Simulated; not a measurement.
# Br on Ag(111), bridge start, 2x2 cell: photoemission fingerprints, part 2 of 4

Aim: how the adsorbate changes the work function, the valence spectrum and the core levels in Br on Ag(111), bridge start, 2x2 cell.

DFT, PBE, plane-wave PAW, scalar-relativistic; PAW set soft_1 (the session's first sound run).

So far, work function, upper face (eV): step 2 (the clean face) 4.49; step 3 (relaxing the atoms) 5.36.

## (4) Bands by layer

This is the main run. States are solved along the surface zone's path and weighed by where they lie along the normal, since photoemission sees the top layers. The cell holds 4 small cells, so the bands are unfolded.

Contents of input.yaml:

```yaml
crystal:
  lattice:
    - [5.8689862838, 0.0, 0.0]
    - [2.9344931419, 5.0826912163, 0.0]
    - [0.0, 0.0, 24.2380108514]
  atoms:
    - { symbol: Br, position: [0.1680092545, 0.1638397868, 0.6937300661] }
    - { symbol: Ag, position: [-0.0009092035, -0.00649237, 0.6047199888] }
    - { symbol: Ag, position: [0.5072940193, -0.0065045181, 0.6047093265] }
    - { symbol: Ag, position: [-0.0010532193, 0.5020011157, 0.6043857964] }
    - { symbol: Ag, position: [0.5019846446, 0.4959189669, 0.6002669733] }
    - { symbol: Ag, position: [0.8366426536, 0.3299166181, 0.505393159] }
    - { symbol: Ag, position: [0.3333681196, 0.3299196003, 0.50539473] }
    - { symbol: Ag, position: [0.8342658916, 0.8314066265, 0.5081637449] }
    - { symbol: Ag, position: [0.3333660111, 0.8331926767, 0.5054924238] }
    - { symbol: Ag, position: [0.166666667, 0.166666667, 0.408284478] }
    - { symbol: Ag, position: [0.666666667, 0.166666667, 0.408284478] }
    - { symbol: Ag, position: [0.166666667, 0.666666667, 0.408284478] }
    - { symbol: Ag, position: [0.666666667, 0.666666667, 0.408284478] }
    - { symbol: Ag, position: [0.0, 0.0, 0.309431333] }
    - { symbol: Ag, position: [0.5, 0.0, 0.309431333] }
    - { symbol: Ag, position: [0.0, 0.5, 0.309431333] }
    - { symbol: Ag, position: [0.5, 0.5, 0.309431333] }
kpoints:
  mp_grid: { grid: [6, 6, 1] }
scf:
  occupations: { method: fermi_dirac, width: 0.05 }
  n_extra_bands: 20
hamiltonian:
  xc: pbe
  pseudopotentials: { kind: paw, paw: { folder: soft_1 } }
output:
  forces: true
  write_potential: true
  volumetric_format: []
  dos:
    projected:
      site_lists:
        adsorbate: [0]
        layer_1: [1, 2, 3, 4]
        layer_2: [5, 6, 7, 8]
        layer_3: [9, 10, 11, 12]
        other_layers: [13, 14, 15, 16]
    de: 0.05
    e_range: [-30, 12]
    method: { smearing: { sigma: 0.15, scheme: gaussian } }
  eigenstates:
    kpoints:
      - [0.33333333, -0.33333333, 0.0]
      - [0.25, -0.375, 0.0]
      - [0.16666667, -0.41666667, 0.0]
      - [0.08333333, -0.45833333, 0.0]
      - [0.0, 0.5, 0.0]
      - [-0.08333333, 0.45833333, 0.0]
      # [... 29 more points ...]
      - [0.25, 0.5, 0.0]
      - [0.29166667, -0.41666667, 0.0]
    e_range: [-8.0, 4.0]
    unfold:
      supercell_matrix: [[2, 0, 0], [0, 2, 0], [0, 0, 1]]
      layers:
        axis: 3
        edges: [0.144401, 0.432586, 0.432686, 0.563839, 0.563939, 0.858759]
efield:
  axis: 3
  dipole_correction: true
```

The run is started by

```sh
> dft run input.yaml --threads 8 --pin off --max-ram 40960MiB --backend cuda --events-out ev --progress --plain --runs-dir out
```

Numbers of over 12 decimals in the logs are rounded to 6 here.

Log:

```text
[...]
Crystal: 17 atoms, lattice volume = 723.026 Å³
Basis set: ecut = 420 eV, 14037 PW (Γ), exchange–correlation on 80×80×360 points (8 copies of the dense FFT grid, shifted against one another)
Bands: 176, of which v1, the nominal top of the filled ones, is band 156 counted from 1 (155 counted from 0)
Symmetry: 1 space group operations
[...]
k-points: 20 of 36 (time reversal used)
[...]
SCF iter   1: F=—  HF=-124235.014097 eV  |F-HF|=—  |Δ(HF+E_count)|=         —  Δρ=3.87e-2  dr2=1.32e1  ethr=3.10e-3  p=0.000 e·Å  D=1.32e-7 V/Å  ΔV_dip=-0.00 eV  dr2_dipole=4.73e-1  V_vac-E_F(+/−)=4.74/4.74 eV  ⟨swp⟩=6.3  Hψ=13639  notcnv=0  defer=68
[...]
SCF iter   6: F=—  HF=-124231.574645 eV  |F-HF|=—  |Δ(HF+E_count)|=   7.25e-4  Δρ=2.16e-4  dr2=3.03e-4  ethr=8.55e-7  p=-0.147 e·Å  D=-3.67e-2 V/Å  ΔV_dip=0.89 eV  dr2_dipole=6.59e-6  V_vac-E_F(+/−)=5.36/4.48 eV  ⟨swp⟩=2.1  Hψ=6164  notcnv=0  defer=219
[...]
SCF 1 converged in 10 iterations: F = -124231.577170 eV  dr2 = 7.99e-8
[...]
SCF converged after 10 iterations
[...]
```

Run time: 6.8 s. Hardware: 1 × NVIDIA GB200 with 8 threads of Arm Neoverse V2, shared host; peak memory 3.7 GiB; 28 s of CPU time.

The column dr2 measures how far the density is from self-consistency, as an energy; F and HF (Harris–Foulkes) agree once it is small.

Numbers from this step:

| Property | Result |
| --- | --- |
| Fermi energy | 3.806 eV |
| DOS at the Fermi level | 4.538 states/eV/cell |

A(k,E), total over k along the path and E. Zero: Fermi level.

Values in eV⁻¹, 12 rows by 16 columns, each cell a mean:
```
0.7 0.7 0.3 0.6 0.5 0.4 0.2 0.2 0.6 0.3 0.6 0.4 1.1 1.7 2.0 0.4
0.3 0.8 0.5 0.5 0.6 0.5 0.4 0.5 0.4 0.8 0.3 0.8 1.9 1.9 0.6 0.1
0.1 0.9 0.6 0.4 0.5 0.7 0.6 0.5 0.8 0.2 0.5 0.6 1.2 0.8 0.1 0.1
0.2 0.5 0.9 0.7 0.3 0.5 1.0 0.8 0.2 0.4 0.5 1.1 0.5 0.1 0.1 0.1
0.1 0.1 1.2 0.5 0.8 0.3 0.1 0.1 0.7 0.6 0.6 0.8 0.1 0.1 0.2 0.2
0.6 0.9 1.3 1.4 1.1 1.1 1.0 1.1 1.1 1.1 1.6 1.4 1.5 1.1 0.9 0.7
4.9 4.8 4.8 5.8 4.8 5.0 6.1 5.8 4.4 4.9 8.0 8.3 8.3 7.9 6.2 5.1
6.9 7.1 6.9 6.4 8.5 8.6 7.3 7.7 9.8 9.9 6.2 4.3 4.0 4.5 5.9 6.8
7.8 7.7 7.7 8.4 7.4 7.3 8.3 8.0 6.6 5.9 4.7 4.0 3.7 4.1 6.0 7.6
3.3 3.5 3.7 3.5 3.6 3.1 2.3 2.6 3.4 4.0 5.2 5.9 5.9 5.9 4.4 3.2
0.1 0.1 0.1 0.1 0.8 1.4 1.6 1.5 1.3 0.5 0.2 0.4 0.5 0.3 0.1 0.1
0.0 0.0 0.0 0.0 0.1 0.4 1.1 0.9 0.1 0.1 0.1 0.1 0.1 0.1 0.0 0.0
```
Columns: k along the path (Å⁻¹) from 0 to 3.38; rows upwards: E (eV) from -7.7 to 2.44.

A(k,E), top over k along the path and E. Zero: Fermi level.

Values in eV⁻¹, 12 rows by 16 columns, each cell a mean:
```
0.17 0.20 0.10 0.17 0.17 0.21 0.15 0.14 0.21 0.09 0.18 0.13 0.36 0.43 0.37 0.14
0.09 0.23 0.17 0.12 0.13 0.19 0.18 0.23 0.11 0.21 0.08 0.25 0.40 0.40 0.12 0.05
0.05 0.17 0.16 0.12 0.14 0.13 0.18 0.14 0.17 0.07 0.15 0.16 0.24 0.15 0.10 0.06
0.14 0.17 0.24 0.22 0.08 0.13 0.18 0.16 0.07 0.14 0.15 0.23 0.11 0.06 0.05 0.12
0.10 0.09 0.23 0.17 0.24 0.10 0.04 0.05 0.20 0.17 0.21 0.14 0.05 0.06 0.18 0.14
0.46 0.62 0.74 0.56 0.47 0.48 0.50 0.49 0.46 0.50 0.61 0.82 0.88 0.76 0.61 0.48
1.19 1.08 1.07 1.48 1.23 1.38 1.70 1.63 1.20 1.26 2.00 2.02 1.91 1.82 1.32 1.20
1.66 1.87 1.90 1.70 2.26 2.29 1.86 1.99 2.64 2.65 1.71 1.32 1.27 1.38 1.70 1.67
2.31 2.18 2.15 2.30 1.92 1.66 1.92 1.80 1.59 1.51 1.24 0.98 0.87 1.01 1.70 2.24
0.55 0.58 0.62 0.61 0.77 0.80 0.58 0.65 0.84 0.85 1.11 1.33 1.37 1.34 0.87 0.56
0.03 0.03 0.03 0.03 0.12 0.26 0.47 0.40 0.19 0.08 0.05 0.08 0.12 0.07 0.03 0.03
0.01 0.01 0.01 0.01 0.01 0.05 0.14 0.11 0.02 0.01 0.01 0.01 0.02 0.01 0.01 0.01
```
Columns: k along the path (Å⁻¹) from 0 to 3.38; rows upwards: E (eV) from -7.7 to 2.44.

A(k,E), middle over k along the path and E. Zero: Fermi level.

Ten even steps from '0' (0.0 eV⁻¹) to '9' (3.5 eV⁻¹), each cell a mean:
```
010000000000000000000010011210
000000000000000000000001112200
001000000000000000000001111000
000000000000000000000001110000
001000000000000000000001200000
000100000000000000000010000000
000000000000000000000000000000
000010000000000001000100000000
000000000000000000000000000000
000000000010001000000000000000
000001000000000000001000000000
444443422223332222344788874444
334334454344554444576432345543
444443455565555556643333333344
334444567987668998654332234433
554554445679998654323333333345
887778974100000024322111123788
124443332321012333577655677421
000000012013332112101233210000
000000000210001210000000000000
000000000012222000000000000000
000000000000000000000000000000
```
Columns: k along the path (Å⁻¹) from 0 to 3.38; rows upwards: E (eV) from -7.7 to 2.44.

A(k,E), bottom over k along the path and E. Zero: Fermi level.

Ten even steps from '_' (0.0 eV⁻¹) to '@' (6.5 eV⁻¹), each cell a mean:
```
__..______________________________________________......____
______________________________________________..........____
____..________________________________________........______
______________________________________________......________
______..__________..__________________________....__________
____________________..______..______________..______________
______________________......________________________________
________..________________________________..________________
____________________________________________________________
____________________________________________________________
__________..____________________________..__________________
------==------::::::::------::::..::::--++##%%%%%%**====----
----------==++++++==++******++++====##%%**====--==++**====--
==========--==++****++==--====++##%%##++----------::--======
##************++**%%@@@@%%@@@@@@%%**++==--::::..::--==++**##
========++++++++++++==++++++++======--::::--------::::--====
++++==++++++++++--..____________::--------::::..::--++++++++
__....::..........----::::::----::::----============--::..__
____________________..::::::..____________........__________
____________________________________________________________
______________________......________________________________
____________________________________________________________
```
Columns: k along the path (Å⁻¹) from 0 to 3.38; rows upwards: E (eV) from -7.7 to 2.44.

Peaks of A(k,E) at the labelled points: for each region the eleven nearest the zero at most, each over 6 % of that point's highest, less those above the energy where the solved bands run out; weight and spread sum the levels within three half widths or 0.3 eV, so near peaks share levels. Peaks of the spectral function, the first 40 of 124 rows:

```csv
point,weight on,E (eV),A (1/eV),weight near the peak,rms spread of levels (eV)
K,total,-4.8,10.1,4.539,0.149
K,total,-4.46,10.12,3.748,0.105
K,total,-4.38,11.73,5.665,0.149
K,total,-4.14,13.92,4.404,0.133
K,total,-3.68,9.411,3.238,0.084
K,total,-3.6,13.95,3.848,0.128
K,total,-3.36,5.312,3.871,0.204
K,total,-3,13.37,3.233,0.08
K,total,-2.62,2.329,0.41,0.093
K,top,-3.36,2.574,1.109,0.163
K,top,-3.1,1.23,0.867,0.171
K,top,-3,1.779,0.48,0.112
K,top,-2.62,1.665,0.317,0.082
K,top,-2.12,0.743,0.246,0.102
K,top,-1.9,0.958,0.309,0.18
K,top,-1.62,0.442,0.207,0.138
K,top,-0.54,0.579,0.097,0.013
K,top,-0.04,0.403,0.061,0
K,top,2.1,0.408,0.064,0
K,middle,-5.02,3.786,1.387,0.112
K,middle,-4.88,4.252,1.338,0.101
K,middle,-4.46,2.114,0.737,0.141
K,middle,-4.42,2.14,0.646,0.095
K,middle,-4.32,1.574,0.639,0.091
K,middle,-3.7,3.766,1.042,0.068
K,middle,-3.6,3.883,1.2,0.118
K,middle,-3.36,1.278,0.816,0.178
K,middle,-3,5.36,0.991,0.059
K,bottom,-5.02,6.788,2.084,0.119
K,bottom,-4.8,6.379,2.205,0.149
K,bottom,-4.48,3.783,1.064,0.092
K,bottom,-4.4,3.558,3.001,0.152
K,bottom,-4.14,12.32,2.447,0.094
K,bottom,-3.68,4.512,1.426,0.052
K,bottom,-3.6,6.783,1.55,0.091
K,bottom,-3.1,5.518,1.885,0.101
K,bottom,-3,6.227,1.761,0.075
Γ,total,-4.4,20.22,9.875,0.11
Γ,total,-4.3,17.05,9.838,0.11
Γ,total,-3.62,15.81,4.725,0.1
```

The DOS has structure finer than the step of the table below, so its rows give means over 1 eV, whole bins alone (the curve runs from -16.7 to 5.08 eV). Peaks (eV: height): total -5.5: 50.1, -4.4: 69.1; Ag 4d -4.4: 65.9, -3.0: 57.1; Ag 5s -5.5: 6.12, -0.2: 4.64, 0.6: 4.53, 4.8: 3.53; Br 4p -2.1: 4.50; Ag 5p* 2.7: 3.38, 3.8: 4.29, 4.3: 5.16, 4.8: 5.93.

* holds the states left over by the projection beside any projected weight of its own. The DOS by E, zero at the Fermi level; means over each step; values in states/eV/cell:

```csv
E (eV),total,Ag 4d,Ag 5s,Br 4p,Ag 5p*,Br 4s
-16,0,0,0,0,0,0
-15,1.97,0.0277,0.0817,0.00333,8.9e-4,1.85
-14,0.0335,4.7e-4,0.00139,5.7e-5,1.5e-5,0.0315
-13,0,0,0,0,0,0
-12,0,0,0,0,0,0
-11,0,0,0,0,0,0
-10,0,0,0,0,0,0
-9,0,0,0,0,0,0
-8,0,0,2.5e-5,0,0,0
-7,0.716,0.0138,0.688,0.00399,0.00683,0.00243
-6,18.0,14.1,3.63,0.160,0.0899,0.0240
-5,45.8,42.4,2.48,0.595,0.295,0.0253
-4,57.5,54.4,1.70,0.927,0.396,0.0124
-3,45.3,42.7,1.48,0.954,0.174,0.00511
-2,7.25,2.86,1.90,2.29,0.203,0.00173
-1,3.49,0.829,1.97,0.391,0.292,0.00448
0,4.65,0.744,2.74,0.203,0.959,0.00805
1,5.30,0.491,2.77,0.154,1.88,0.00898
2,5.46,0.324,2.26,0.0956,2.78,0.00674
3,4.29,0.157,1.32,0.0704,2.73,0.00674
4,5.60,0.195,1.83,0.0348,3.54,0.00269
```

This run's widths, added to any smearing of the DOS itself: Gaussian 0.6 eV, Lorentzian 0.2 eV plus 0.08 an eV of depth. Table of intensity by binding energy, zero at the Fermi level; values in % of the maximum within 13 eV:

```csv
binding energy (eV),21.2 eV,60 eV,600 eV,1486.7 eV,8047.8 eV
-1.0,1.67,1.20,1.24,1.26,1.69
-0.5,2.64,1.64,1.74,1.81,3.12
0.0,6.63,3.00,3.44,3.77,10.4
0.5,11.0,4.35,5.00,5.49,15.2
1.0,15.8,5.80,6.47,6.92,15.5
1.5,27.8,9.33,10.1,10.6,19.1
2.0,56.0,18.0,18.9,19.5,28.5
2.5,68.3,39.6,41.2,41.7,47.4
3.0,88.2,79.9,82.2,82.6,83.7
3.5,99.7,98.0,99.1,99.2,98.7
4.0,99.5,100.0,100.0,100.0,100.0
4.5,93.4,95.1,94.8,94.6,95.2
5.0,76.1,78.9,79.0,79.0,82.7
5.5,57.2,60.2,61.0,61.2,69.4
6.0,30.8,32.2,32.9,33.1,41.4
6.5,12.6,12.8,13.2,13.4,18.8
7.0,6.12,6.16,6.33,6.45,9.49
7.5,3.73,3.73,3.82,3.88,5.32
8.0,2.57,2.56,2.61,2.64,3.41
8.5,1.91,1.89,1.93,1.95,2.48
9.0,1.48,1.46,1.49,1.51,1.95
9.5,1.19,1.17,1.20,1.21,1.63
10.0,0.974,0.961,0.988,1.01,1.43
10.5,0.816,0.807,0.835,0.857,1.33
11.0,0.694,0.692,0.723,0.749,1.30
11.5,-,0.604,0.642,0.674,1.36
12.0,-,0.540,0.587,0.631,1.54
12.5,-,0.497,0.563,0.625,1.92
13.0,-,0.480,0.581,0.679,2.70
13.5,-,0.509,0.684,0.856,4.40
14.0,-,0.626,0.960,1.29,8.11
14.5,-,0.809,1.37,1.93,13.3
15.0,-,0.789,1.35,1.92,13.5
15.5,-,0.555,0.897,1.24,8.23
16.0,-,0.379,0.557,0.734,4.36
16.5,-,0.288,0.389,0.489,2.53
```

Maxima picked by a test of local sharpness, so broad peaks and shoulders can be missing; peaks within 0.45 eV of a curve's cut are left out. Valence peaks, by row:

```csv
photon energy (eV),binding energy (eV),height (% of the maximum within 13 eV),main shell,its share (%)
21.2,3.6,100,Ag 4d,80.94
60,4.05,100,Ag 4d,99.77
600,4,100,Ag 4d,98.7
1487,3.9,100,Ag 4d,98.16
8048,14.75,14.49,Br 4s,96.67
8048,4,100,Ag 4d,89.79
```

The planar mean, electrostatic potential oscillates, so the rows of the table below give means over windows of 2.42 Å about each position, cut where the curve ends. Its maxima inside the range that stand out by 2 % of the span (Å: eV): 8.8: 1.03, 11.0: 0.995, 13.5: 0.964, 16.0: 2.10, 23.0: 5.36. Its minima: 7.4: -9.57, 9.8: -9.68, 12.3: -9.66, 14.7: -9.69, 16.8: -0.155.

From the Fermi level. Planar mean, electrostatic potential against z; means over each step:

z (Å), planar mean, electrostatic potential (eV) and a bar from the least value:
```
     1.21       4.59 ############################
     3.63       4.46 ###########################
     6.05       0.93 ##################
     8.47      -5.16 #
    10.89      -5.30 
    13.31      -5.34 
    15.73      -2.53 ########
    18.15       4.16 ###########################
    20.57       5.36 ##############################
    22.99       5.28 ##############################
```

Shapes are the site's partial DOS without matrix elements, which overweights lines from ligand s bands. Intensity against emission energy less the core level's binding energy, zero at the Fermi level; read off at these points; values in % of the unpolarised maximum:

```csv
emission energy less the core level's binding energy (eV),Br K-beta valence,"Br K-beta valence, E along x","Br K-beta valence, E along y","Br K-beta valence, E along z",Br L3-N1,Ag L-beta2
-16.0,1.67,1.60,1.60,1.82,46.5,1.81
-15.0,1.98,1.87,1.87,2.19,95.8,2.16
-14.0,2.34,2.23,2.22,2.58,70.0,2.62
-13.0,2.81,2.69,2.69,3.06,29.9,3.24
-12.0,3.47,3.32,3.31,3.79,14.7,4.13
-11.0,4.42,4.19,4.19,4.89,8.53,5.43
-10.0,5.85,5.47,5.47,6.60,5.57,7.47
-9.0,8.13,7.45,7.45,9.48,4.00,10.9
-8.0,12.1,10.8,10.8,14.7,3.22,17.3
-7.0,19.6,16.8,16.8,25.1,3.26,30.5
-6.0,33.6,28.7,28.6,43.6,4.46,56.5
-5.0,54.1,49.8,49.7,62.9,4.60,86.9
-4.0,74.7,76.1,76.1,71.8,3.32,100.0
-3.0,93.1,102,102,75.3,2.16,83.0
-2.5,99.5,111,111,76.3,1.76,65.5
-2.3,99.9,112,112,76.0,1.66,58.3
-2.0,96.8,108,108,74.1,1.56,48.5
-1.0,65.8,69.9,70.0,57.3,1.53,26.5
0.0,37.4,38.1,38.1,35.9,1.34,15.7
1.0,20.7,21.1,21.1,19.8,0.751,9.99
```

Sums over each group's atoms; left-over states aren't shared out by site. Site centres, by row:

```csv
group,element,shell,occupied states,centre of occupied part (eV),centre up to the window's top (eV)
adsorbate,Br,4s,1.963,-14.34,-14.1
adsorbate,Br,4p,5.463,-2.884,-2.534
layer 1,Ag,5s,3.654,-3.783,-1.058
layer 1,Ag,4d,39.51,-4.076,-4.02
layer 2,Ag,5s,3.918,-3.929,-1.443
layer 2,Ag,4d,39.45,-4.195,-4.133
layer 3,Ag,5s,3.997,-3.831,-1.427
layer 3,Ag,4d,39.47,-4.204,-4.145
other layers,Ag,5s,4.099,-3.079,-0.8319
other layers,Ag,4d,39.55,-4.007,-3.956
```

Window up to 5.1 eV. Shell moments, by row:

```csv
element,shell,occupied states an atom,centre of occupied part (eV),rms width of occupied part (eV),centre up to the window's top (eV),rms width up to the window's top (eV)
Br,4s,1.963,-14.34,2.07,-14.1,2.858
Br,4p,5.463,-2.884,1.325,-2.534,1.81
Ag,5s,0.9793,-3.648,2.29,-1.184,3.602
Ag,5p*,0.1195,-2.588,1.953,2.419,2.35
Ag,4d,9.874,-4.12,0.9873,-4.064,1.151
```

Shapes are the site's partial DOS without matrix elements, which overweights lines from ligand s bands. Emission peaks, by row:

```csv
line,energy (eV),height (%)
Br K-beta valence,-2.35,100
"Br K-beta valence, E along x",-2.35,111.9
"Br K-beta valence, E along y",-2.35,112
"Br K-beta valence, E along z",-2.5,76.34
Br L3-N1,-14.75,100
Ag L-beta2,-4.05,100
```

Recipe: projected DOS times atomic cross section and asymmetry factor (linear light, 0° from the polarisation), occupied states only, Fermi edge at 20 K, a Lorentzian width of 0.2 eV growing by 0.08 eV per eV of binding energy, and a resolution of 0.6 eV. Each atom is damped by exp[−depth/(λ cos θ)], θ = 30° from the normal, λ from the universal curve. Curves are cut 10 eV under the photon energy, above any shell that the free atom's threshold puts out of reach, or at the lower edge of the window: 11.2 eV at 21.2 eV, 16.8 eV at 60 eV, 16.8 eV at 600 eV, 16.8 eV at 1486.7 eV and 16.8 eV at 8047.8 eV. A star in tables and legends marks shells that hold the states left over by the projection (0.9 % of the filled ones), a stand-in for orbitals that the files don't project on. Matrix elements of the solid and inelastic losses aren't modelled, nor non-dipole terms, which matter above 3 keV.

(Continued in part 3 of 4.)

[Logs are printed without paths, hosts, clocks, repeated set-up lines and the standing remarks that a program may print on its own settings, such as how far it seeks lower states.]

[Hosts, paths, dates, database ids (printed as entryN), source tags and the programs' standing remarks are cut or masked in the printed files.]

[Maps of the electrostatic potential energy from the program leave out the sawtooth potential of an applied field or a dipole correction, so their vacuum need not be flat; work functions include it.]
